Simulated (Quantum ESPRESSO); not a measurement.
# AgB (Pm-3m): phonons by linear response, part 2 of 3

How does AgB (Pm-3m) vibrate, and is this structure a minimum?

Quantum ESPRESSO 7.5; DFT LDA, scalar-relativistic, plane waves, JTH PAW pseudopotentials.

So far. Step 2 (A probe with smearing): No gap opens on this mesh, so smearing is kept; the start stands at -20 GPa. The relaxed cell has a = 2.832 Å (conventional setting).

The structure was built from a prototype and need not be the compound's stable phase.

### Step 7. Linear response on the mesh

Linear response treats each wavevector in the unit cell, with no supercell; the 4×4×4 mesh fixes the range of the force constants to be had. The change of the potential is kept for the electron-phonon matrix elements.

Contents of ph.in:

```
phonons
&inputph
   prefix = 'x'
   outdir = './tmp'
   fildyn = 'x.dyn'
   tr2_ph = 1.0d-18
   alpha_mix(1) = 0.4
   nmix_ph = 8
   ldisp = .true.
   nq1 = 4
   nq2 = 4
   nq3 = 4
   electron_phonon = 'interpolated'
   fildvscf = 'dvscf'
   el_ph_sigma = 0.005
   el_ph_nsigma = 10
/
```

The run is started by

```sh
OMP_NUM_THREADS=1 mpirun -n 4 ph.x -nk 4 -in ph.in > ph.out
```

Numbers of over 12 decimals in the logs are rounded to 6 here.

Log:

```text
[banners, grids, parts of the stress and lines that vanish by symmetry left out]
[banner, memory and clock lines left out]
Program PHONON v.7.5

[...]
Exchange-correlation= PW
                           (   1   4   0   0   0   0   0)
[...]
(  10 q-points):
[...]
kinetic-energy cut-off    =      40.0000  Ry
     charge density cut-off    =     200.0000  Ry
     convergence threshold     =      1.0E-18
[...]
Exchange-correlation= PW
                           (   1   4   0   0   0   0   0)
[...]
q = (   0.0000000   0.0000000   0.0000000 )
     49 Sym.Ops. (with q -> -q+G )
     G cutoff =  145.0904  (   7249 G-vectors)     FFT grid: ( 25, 25, 25)
     G cutoff =  116.0723  (   5257 G-vectors)  smooth grid: ( 24, 24, 24)
     number of k points=    84  Marzari-Vanderbilt smearing, width (Ry)=  0.0200
[...]
Mode symmetry, O_h (m-3m)  point group:
[...]
Representation #   1 modes #   1   2   3
[...]
End of self-consistent calculation
     Convergence has been achieved
     Representation #   2 modes #   4   5   6
[...]
End of self-consistent calculation
     Convergence has been achieved
[...]
q = (    0.000000000   0.000000000   0.000000000 )
[...]
freq (    1) =      -0.054991 [THz] =      -1.834302 [cm-1]
     freq (    2) =      -0.054991 [THz] =      -1.834302 [cm-1]
     freq (    3) =      -0.054991 [THz] =      -1.834302 [cm-1]
     freq (    4) =       5.379274 [THz] =     179.433276 [cm-1]
     freq (    5) =       5.379274 [THz] =     179.433276 [cm-1]
     freq (    6) =       5.379274 [THz] =     179.433276 [cm-1]
[...]
Mode symmetry, O_h (m-3m)  point group:
     freq (   1-   3) =         -1.8  [cm-1]   --> T_1u G_15  G_4- I
     freq (   4-   6) =        179.4  [cm-1]   --> T_1u G_15  G_4- I
[...]
lambda(    1)=  0.0000   gamma=    0.01 GHz
     lambda(    2)=  0.0000   gamma=    0.01 GHz
     lambda(    3)=  0.0000   gamma=    0.01 GHz
     lambda(    4)=  0.0638   gamma=    8.81 GHz
     lambda(    5)=  0.0639   gamma=    8.82 GHz
     lambda(    6)=  0.0637   gamma=    8.80 GHz
[...]
Mode symmetry, C_4v (4mm)  point group:
[...]
Representation #   1 mode #   1
[...]
End of self-consistent calculation
     Convergence has been achieved
     Representation #   2 mode #   2
[...]
End of self-consistent calculation
     Convergence has been achieved
     Representation #   3 modes #   3   4
[...]
Convergence has been achieved
     Representation #   4 modes #   5   6
[...]
Convergence has been achieved
[...]
q = (    0.000000000   0.000000000   0.250000000 )
[...]
freq (    1) =      -0.695397 [THz] =     -23.195941 [cm-1]
     freq (    2) =      -0.695397 [THz] =     -23.195941 [cm-1]
     freq (    3) =       3.730076 [THz] =     124.421946 [cm-1]
     freq (    4) =       5.685672 [THz] =     189.653618 [cm-1]
     freq (    5) =       5.685672 [THz] =     189.653618 [cm-1]
     freq (    6) =       6.897735 [THz] =     230.083681 [cm-1]
[...]
Mode symmetry, C_4v (4mm)  point group:
     freq (   1-   2) =        -23.2  [cm-1]   --> E    G_5 D_5
     freq (   3-   3) =        124.4  [cm-1]   --> A_1  G_1 D_1
     freq (   4-   5) =        189.7  [cm-1]   --> E    G_5 D_5
     freq (   6-   6) =        230.1  [cm-1]   --> A_1  G_1 D_1
[...]
lambda(    1)= -2.6322   gamma=    6.07 GHz
     lambda(    2)= -2.6365   gamma=    6.08 GHz
     lambda(    3)=  0.0959   gamma=    6.37 GHz
     lambda(    4)=  0.1442   gamma=   22.23 GHz
     lambda(    5)=  0.1442   gamma=   22.23 GHz
     lambda(    6)=  0.5574   gamma=  126.51 GHz
[...]
Mode symmetry, D_4h(4/mmm) point group:
[...]
Representation #   1 mode #   1
[...]
Convergence has been achieved
     Representation #   2 modes #   2   3
[...]
Convergence has been achieved
     Representation #   3 mode #   4
[...]
Convergence has been achieved
     Representation #   4 modes #   5   6
[...]
Convergence has been achieved
[...]
q = (    0.000000000   0.000000000  -0.500000000 )
[...]
freq (    1) =       1.070739 [THz] =      35.715995 [cm-1]
     freq (    2) =       1.070739 [THz] =      35.715995 [cm-1]
[...]
Mode symmetry, D_4h(4/mmm) point group:
     freq (   1-   2) =         35.7  [cm-1]   --> E_u  X_5' M_5'
     freq (   3-   3) =        174.8  [cm-1]   --> A_2u X_4' M_4'
     freq (   4-   5) =        189.8  [cm-1]   --> E_g  X_5  M_5
     freq (   6-   6) =        279.7  [cm-1]   --> A_1g X_1  M_1
[...]
lambda(    1)=  1.4083   gamma=    7.70 GHz
     lambda(    2)=  1.4091   gamma=    7.71 GHz
[...]
Mode symmetry, C_2v (mm2)  point group:
[...]
Convergence has been achieved
[...]
Convergence has been achieved
[...]
Convergence has been achieved
[...]
Convergence has been achieved
[...]
q = (    0.000000000   0.250000000   0.250000000 )
[...]
Mode symmetry, C_2v (mm2)  point group:
     freq (   1-   1) =         37.1  [cm-1]   --> B_2  D_4  S_4
     freq (   2-   2) =         53.1  [cm-1]   --> B_1  D_3  S_3
     freq (   3-   3) =        124.4  [cm-1]   --> A_1  D_1  S_1
     freq (   4-   4) =        212.7  [cm-1]   --> B_1  D_3  S_3
     freq (   5-   5) =        221.3  [cm-1]   --> B_2  D_4  S_4
     freq (   6-   6) =        251.0  [cm-1]   --> A_1  D_1  S_1
[...]
Mode symmetry, C_2v (mm2)  point group:
[...]
q = (    0.000000000   0.250000000  -0.500000000 )
[...]
Mode symmetry, C_2v (mm2)  point group:
     freq (   1-   1) =         64.0  [cm-1]   --> B_1  D_3  S_3
     freq (   2-   2) =         93.7  [cm-1]   --> A_1  D_1  S_1
     freq (   3-   3) =        117.6  [cm-1]   --> B_2  D_4  S_4
     freq (   4-   4) =        236.5  [cm-1]   --> A_2  D_2  S_2
     freq (   5-   5) =        248.1  [cm-1]   --> A_1  D_1  S_1
     freq (   6-   6) =        248.2  [cm-1]   --> B_2  D_4  S_4
[...]
Mode symmetry, D_4h(4/mmm) point group:
[...]
q = (    0.000000000  -0.500000000  -0.500000000 )
[...]
Mode symmetry, D_4h(4/mmm) point group:
     freq (   1-   2) =        -67.2  [cm-1]   --> E_u  X_5' M_5'
     freq (   3-   3) =         66.2  [cm-1]   --> A_2u X_4' M_4'
     freq (   4-   5) =        246.6  [cm-1]   --> E_u  X_5' M_5'
     freq (   6-   6) =        260.7  [cm-1]   --> B_1u X_2' M_2'
[...]
Mode symmetry, C_3v (3m)   point group:
[...]
q = (    0.250000000   0.250000000   0.250000000 )
[...]
Mode symmetry, C_3v (3m)   point group:
     freq (   1-   2) =        -39.0  [cm-1]   --> E    L_3
     freq (   3-   3) =        120.5  [cm-1]   --> A_1  L_1
     freq (   4-   5) =        202.6  [cm-1]   --> E    L_3
     freq (   6-   6) =        319.2  [cm-1]   --> A_1  L_1
[...]
Mode symmetry, C_2v (mm2)  point group:
[...]
Convergence has been achieved
[...]
Convergence has been achieved
[...]
q = (    0.250000000   0.250000000  -0.500000000 )
[...]
Mode symmetry, C_2v (mm2)  point group:
     freq (   1-   1) =        -42.7  [cm-1]   --> A_1  D_1  S_1
     freq (   2-   2) =        112.9  [cm-1]   --> B_1  D_3  S_3
     freq (   3-   3) =        119.3  [cm-1]   --> B_2  D_4  S_4
     freq (   4-   4) =        163.2  [cm-1]   --> A_2  D_2  S_2
     freq (   5-   5) =        199.7  [cm-1]   --> A_1  D_1  S_1
     freq (   6-   6) =        279.6  [cm-1]   --> B_2  D_4  S_4
[...]
Mode symmetry, C_4v (4mm)  point group:
[...]
Representation #   1 mode #   1
[...]
Convergence has been achieved
     Representation #   2 mode #   2
[...]
Convergence has been achieved
     Representation #   3 modes #   3   4
[...]
Convergence has been achieved
     Representation #   4 modes #   5   6
[...]
Convergence has been achieved
[...]
q = (    0.250000000  -0.500000000  -0.500000000 )
[...]
freq (    5) =       5.972833 [THz] =     199.232270 [cm-1]
     freq (    6) =       6.108767 [THz] =     203.766521 [cm-1]
[...]
Mode symmetry, C_4v (4mm)  point group:
     freq (   1-   2) =       -119.1  [cm-1]   --> E    G_5 D_5
     freq (   3-   3) =        120.6  [cm-1]   --> A_1  G_1 D_1
     freq (   4-   5) =        199.2  [cm-1]   --> E    G_5 D_5
     freq (   6-   6) =        203.8  [cm-1]   --> B_2  G_4 D_2'
[...]
lambda(    5)=  0.1364   gamma=   23.21 GHz
     lambda(    6)=  0.4234   gamma=   75.36 GHz
[...]
Mode symmetry, O_h (m-3m)  point group:
[...]
Representation #   1 modes #   1   2   3
[...]
End of self-consistent calculation
     Convergence has been achieved
     Representation #   2 modes #   4   5   6
[...]
End of self-consistent calculation
     Convergence has been achieved
[...]
q = (   -0.500000000  -0.500000000  -0.500000000 )
[...]
freq (    1) =      -6.483584 [THz] =    -216.269098 [cm-1]
     freq (    2) =      -6.483584 [THz] =    -216.269098 [cm-1]
     freq (    3) =      -6.483584 [THz] =    -216.269098 [cm-1]
     freq (    4) =       4.519491 [THz] =     150.753994 [cm-1]
     freq (    5) =       4.519491 [THz] =     150.753994 [cm-1]
     freq (    6) =       4.519491 [THz] =     150.753994 [cm-1]
[...]
Mode symmetry, O_h (m-3m)  point group:
     freq (   1-   3) =       -216.3  [cm-1]   --> T_2g G_25' G_5+
     freq (   4-   6) =        150.8  [cm-1]   --> T_1u G_15  G_4-
[...]
lambda(    1)= -1.5107   gamma=  302.93 GHz
     lambda(    2)= -1.5222   gamma=  305.23 GHz
     lambda(    3)= -1.5002   gamma=  300.82 GHz
     lambda(    4)=  0.0474   gamma=    4.62 GHz
     lambda(    5)=  0.0474   gamma=    4.62 GHz
     lambda(    6)=  0.0484   gamma=    4.72 GHz
[...]
List of q in the star:
          1  -0.500000000  -0.500000000  -0.500000000


[key lines of the parts left out:]
the Fermi energy is    14.3970 ev
```

Elapsed: 16 min, on 4 MPI ranks of Arm Neoverse V2, shared host.

Read from the output:

```yaml
largest_acoustic_frequency_at_the_zone_centre_before_the_sum_rule: -1.83 cm⁻¹
highest_optical_zone_centre_mode_no_lo_to_term: 179.4 cm⁻¹
lowest_optical_zone_centre_mode: 179.4 cm⁻¹
lowest_mode_on_the_q_mesh_acoustic_ones_at_the_zone_centre_apart: -216.3 cm⁻¹
```

Frequencies (cm⁻¹) at each irreducible wavevector; negative means imaginary. Frequencies by wavevector:

```csv
q (fractions),star,mode 1,mode 2,mode 3,mode 4,mode 5,mode 6
0 0 0,1,-1.83,-1.83,-1.83,179.4,179.4,179.4
0 0 0.25,6,-23.2,-23.2,124.4,189.7,189.7,230.1
0 0 -0.5,3,35.72,35.72,174.8,189.8,189.8,279.7
0 0.25 0.25,12,37.15,53.07,124.4,212.7,221.3,251
0 0.25 -0.5,12,64.01,93.73,117.6,236.5,248.1,248.2
0 -0.5 -0.5,3,-67.24,-67.24,66.16,246.6,246.6,260.7
0.25 0.25 0.25,8,-39.04,-39.04,120.5,202.6,202.6,319.1
0.25 0.25 -0.5,12,-42.7,112.9,119.3,163.2,199.7,279.6
0.25 -0.5 -0.5,6,-119.1,-119.1,120.6,199.2,199.2,203.8
-0.5 -0.5 -0.5,1,-216.3,-216.3,-216.3,150.8,150.8,150.8
```

Couplings of single modes at a Gaussian broadening of 0.02 Ry, as ph.x prints them; it sets λ to zero for modes under 20 cm⁻¹. Mode couplings, the first 40 of 42 rows:

```csv
q (fractions),mode,frequency (cm⁻¹),λ,linewidth γ (GHz)
0 0 0.25,3,124.4,0.0959,6.37
0 0 0.25,4,189.7,0.1442,22.23
0 0 0.25,5,189.7,0.1442,22.23
0 0 0.25,6,230.1,0.5574,126.5
0 0 -0.5,1,35.72,1.408,7.7
0 0 -0.5,2,35.72,1.409,7.71
0 0 -0.5,3,174.8,0.0302,3.95
0 0 -0.5,4,189.8,0.0379,5.84
0 0 -0.5,5,189.8,0.0378,5.84
0 0 -0.5,6,279.7,0.3118,104.6
0 0.25 0.25,1,37.15,0.6792,4.02
0 0.25 0.25,2,53.07,0.1985,2.4
0 0.25 0.25,3,124.4,0.1219,8.09
0 0.25 0.25,4,212.7,0.1219,23.64
0 0.25 0.25,5,221.3,0.0856,17.97
0 0.25 0.25,6,251,0.2604,70.33
0 0.25 -0.5,1,64.01,0.1246,2.19
0 0.25 -0.5,2,93.73,0.0769,2.9
0 0.25 -0.5,3,117.6,0.1202,7.12
0 0.25 -0.5,4,236.5,0.0488,11.71
0 0.25 -0.5,5,248.1,0.1986,52.41
0 0.25 -0.5,6,248.2,0.0462,12.21
0 -0.5 -0.5,3,66.16,0.0546,1.02
0 -0.5 -0.5,4,246.6,0.0558,14.54
0 -0.5 -0.5,5,246.6,0.0548,14.27
0 -0.5 -0.5,6,260.7,0.0232,6.76
0.25 0.25 0.25,3,120.5,0.0605,3.77
0.25 0.25 0.25,4,202.6,0.1352,23.8
0.25 0.25 0.25,5,202.6,0.1341,23.6
0.25 0.25 0.25,6,319.1,0.1145,50
0.25 0.25 -0.5,2,112.9,0.0535,2.93
0.25 0.25 -0.5,3,119.3,0.1333,8.13
0.25 0.25 -0.5,4,163.2,0.1568,17.9
0.25 0.25 -0.5,5,199.7,0.1949,33.34
0.25 0.25 -0.5,6,279.6,0.0558,18.7
0.25 -0.5 -0.5,3,120.6,0.0167,1.04
0.25 -0.5 -0.5,4,199.2,0.136,23.15
0.25 -0.5 -0.5,5,199.2,0.1364,23.21
0.25 -0.5 -0.5,6,203.8,0.4234,75.36
-0.5 -0.5 -0.5,4,150.8,0.0474,4.62
```

Optical modes; normalised displacements of the dynamical-matrix file. The modes at Γ (shares of kinetic energy by element, %):

```csv
mode,frequency (cm⁻¹),symmetry,B %,Ag %
1,179.4,T1u,91,9
2,179.4,T1u,91,9
3,179.4,T1u,91,9
```

Displacements in mode 2 (179.4 cm⁻¹), the largest set to 1:
```
B1   0.00  0.00  1.00
Ag2  0.00  0.00 -0.10
```

The acoustic modes at Γ come out as far as 1.8 cm⁻¹ from zero, where they should vanish, a small numerical error.

### Step 8. Force constants in real space

The dynamical matrices of the mesh are Fourier-transformed to force constants in real space.

Contents of q2r.in:

```
&input
   fildyn = 'x.dyn'
   zasr = 'crystal'
   flfrc = 'x.fc'
   la2F = .true.
/
```

The run is started by

```sh
q2r.x < q2r.in > q2r.out
```

Log:

```text
[banners, grids, parts of the stress and lines that vanish by symmetry left out]
[banner, memory and clock lines left out]
Program Q2R v.7.5

  reading grid info from file x.dyn0

  reading force constants from file x.dyn1
  Dielectric Tensor not found
  nqs=            1
 q=   0.00000000  0.00000000  0.00000000
  reading force constants from file x.dyn2
  nqs=            6
 q=   0.00000000  0.00000000  0.25000000
[...]
reading force constants from file x.dyn9
  nqs=            6
[...]
q=  -0.50000000 -0.25000000  0.50000000
  reading force constants from file x.dyn10
  nqs=            1
 q=  -0.50000000 -0.50000000 -0.50000000

      q-space grid ok, #points =   64

      fft-check success (sum of imaginary terms < 10^-12)

   Preparing gamma for a2F

 Broadening =      0.005
      q-space grid ok, #points =   64

      fft-check success (sum of imaginary terms < 10^-12)

 Broadening =      0.010
[...]
Broadening =      0.045
      q-space grid ok, #points =   64

      fft-check success (sum of imaginary terms < 10^-12)

 Broadening =      0.050
      q-space grid ok, #points =   64

      fft-check success (sum of imaginary terms < 10^-12)
```

Elapsed: 0.48 s, on 1 thread.

### Step 9. Dispersion

From the force constants any wavevector is cheap; points of the mesh come back as solved, but for the sum rule and, in polar crystals, the LO-TO term at Γ; the rest is interpolation.

Contents of matdyn.in:

```
&input
   asr = 'crystal'
   flfrc = 'x.fc'
   flfrq = 'x.freq'
   flvec = 'x.modes'
   q_in_band_form = .true.
   q_in_cryst_coord = .true.
/
8
  0.0000000   0.0000000   0.0000000  12  ! GAMMA
  0.0000000   0.5000000   0.0000000  12  ! X
  0.5000000   0.5000000   0.0000000  12  ! M
  0.0000000   0.0000000   0.0000000  12  ! GAMMA
  0.5000000   0.5000000   0.5000000  12  ! R
  0.0000000   0.5000000   0.0000000   1  ! X
  0.5000000   0.5000000   0.5000000  12  ! R
  0.5000000   0.5000000   0.0000000   1  ! M
```

The run is started by

```sh
matdyn.x -in matdyn.in > matdyn.out
```

Log:

```text
[banner, memory and clock lines left out]
Program MATDYN v.7.5

 mass for atomic type   1 not given; uses mass from file x.fc
 mass for atomic type   2 not given; uses mass from file x.fc
 Norm of the difference between old and new effective charges:    0.000000

 Norm of the difference between old and new force-constants:   5.74401e-06

     Message from routine matdyn:
     Z* not found in file x.fc, TO-LO splitting at q=0 will be absent!
     Message from routine matdyn:
     Z* not found in file x.fc, TO-LO splitting at q=0 will be absent!

Note: The following floating-point exceptions are signalling: IEEE_UNDERFLOW_FLAG
```

Run time: 0.46 s. Hardware: 1 thread.

Numbers from this step:

* lowest frequency on the path: -216.3 cm⁻¹

Matdyn.x, sum rule crystal. Phonon branches along the path, in cm⁻¹:

```csv
point,branch 1,branch 2,branch 3,branch 4,branch 5,branch 6
Γ,0,0,0,179,179,179
halfway,-23,-23,124,190,190,230
X,36,36,175,190,190,280
halfway,64,94,118,236,248,248
M,-67,-67,66,247,247,261
halfway,37,53,124,213,221,251
Γ,0,0,0,179,179,179
halfway,-39,-39,120,203,203,319
R,-216,-216,-216,151,151,151
halfway,-43,113,119,163,200,280
X,36,36,175,190,190,280
jump to R,-216,-216,-216,151,151,151
halfway,-119,-119,121,199,199,204
M,-67,-67,66,247,247,261
```

The phonon branches as a text plot (rows in cm⁻¹):

```
    308 |                              ***
    286 |      **                     *             **  **
    263 |     *  ***  **** **             *        *  **       **
    241 |   **     ***********       *                *       ***
    219 |        ***        ****           *      *  * *      *
    196 | *********          ****   ******       * ** ****   *
    174 |**    **               *****     * **  *** **  **  *
    152 |     *  **                        *******     *  ***
    130 |   **     *       **           **        *****     **
    107 |           *     *  **       **  *        ***        *
     85 |  *       ***         *     *            *   *        *
     63 |        ************   *   *      *      *  * *        *
     40 | *    ****         **   * *                    **
     18 |*    *            *  ****
     -4 |**                    *******
    -27 |  ***        *   *           **
    -49 |             * **              **          *
    -71 |              **                 *      *             **
    -94 |                                          *          *
   -116 |                                  ***   *         * *
   -138 |                                         *         *
   -161 |                                   **  **
   -183 |                                       *          *
   -205 |                                     **          *
         Γ      X      M          Γ            R        X|R     M
```

(Continued in part 3 of 3.)

[Host names and launcher messages were left out of these logs when they were recorded.]

[Logs are printed without paths, hosts, clocks, repeated set-up lines and the standing remarks that a program may print on its own settings, such as how far it seeks lower states.]

[Hosts, paths, dates, database ids (printed as entryN), source tags and the programs' standing remarks are cut or masked in the printed files.]
